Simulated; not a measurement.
Computed results, one entry a study. Some values are withheld and marked by numbers in brackets.

```
How Ni(100) screens a field
1.0
     2.48902    0.00000    0.00000
     0.00000    2.48902    0.00000
     0.00000    0.00000   26.80000
Ni
6
Direct
  0.50000 0.50000 0.33582
  0.00000 0.00000 0.40149
  0.50000 0.50000 0.46716
  0.00000 0.00000 0.53284
  0.50000 0.50000 0.59851
  0.00000 0.00000 0.66418
# method: plane-wave DFT, LDA, built-in PAW (and 1 further level or step)
# program: unnamed code
# settings of one run: cutoff 420 eV, 20×20×1 k-mesh, Fermi-Dirac occupations, smearing width 0.1 eV, collinear spin, metal Ni, face 100, 6 layers, starting moments 0.7 0.7 0.7 0.7 0.7 0.7 μB
# cost: 10 runs, 36 min in all on 4 threads of Arm Neoverse N1, shared host (the runs of this entry)
# notes: The program’s warnings: xc potential rough in thin density. The atoms are held at bulk positions with the tabulated experimental lattice constant.
# work function: 5.27 eV
# image plane, upper face: [1]
# induced electrons on the upper face over ε₀E: -1.00
# equivalent conductor thickness p/(ε₀AE): 11.9 Å
# inner field over outer field: -7.4e-4
```

Fill in the bracketed values.

[1] image plane, upper face (Ni(100)): 1.54 Å. The induced charge has its centre 1.54 Å outside the outermost atoms; this is the plane from which a capacitor's gap or an image potential counts.

[Logs are printed without paths, hosts, clocks, repeated set-up lines and the standing remarks that a program may print on its own settings, such as how far it seeks lower states.]

[Hosts, paths, dates, database ids (printed as entryN), source tags and the programs' standing remarks are cut or masked in the printed files.]

[Maps of the electrostatic potential energy from the program leave out the sawtooth potential of an applied field or a dipole correction, so their vacuum need not be flat; planar profiles and work functions include it.]
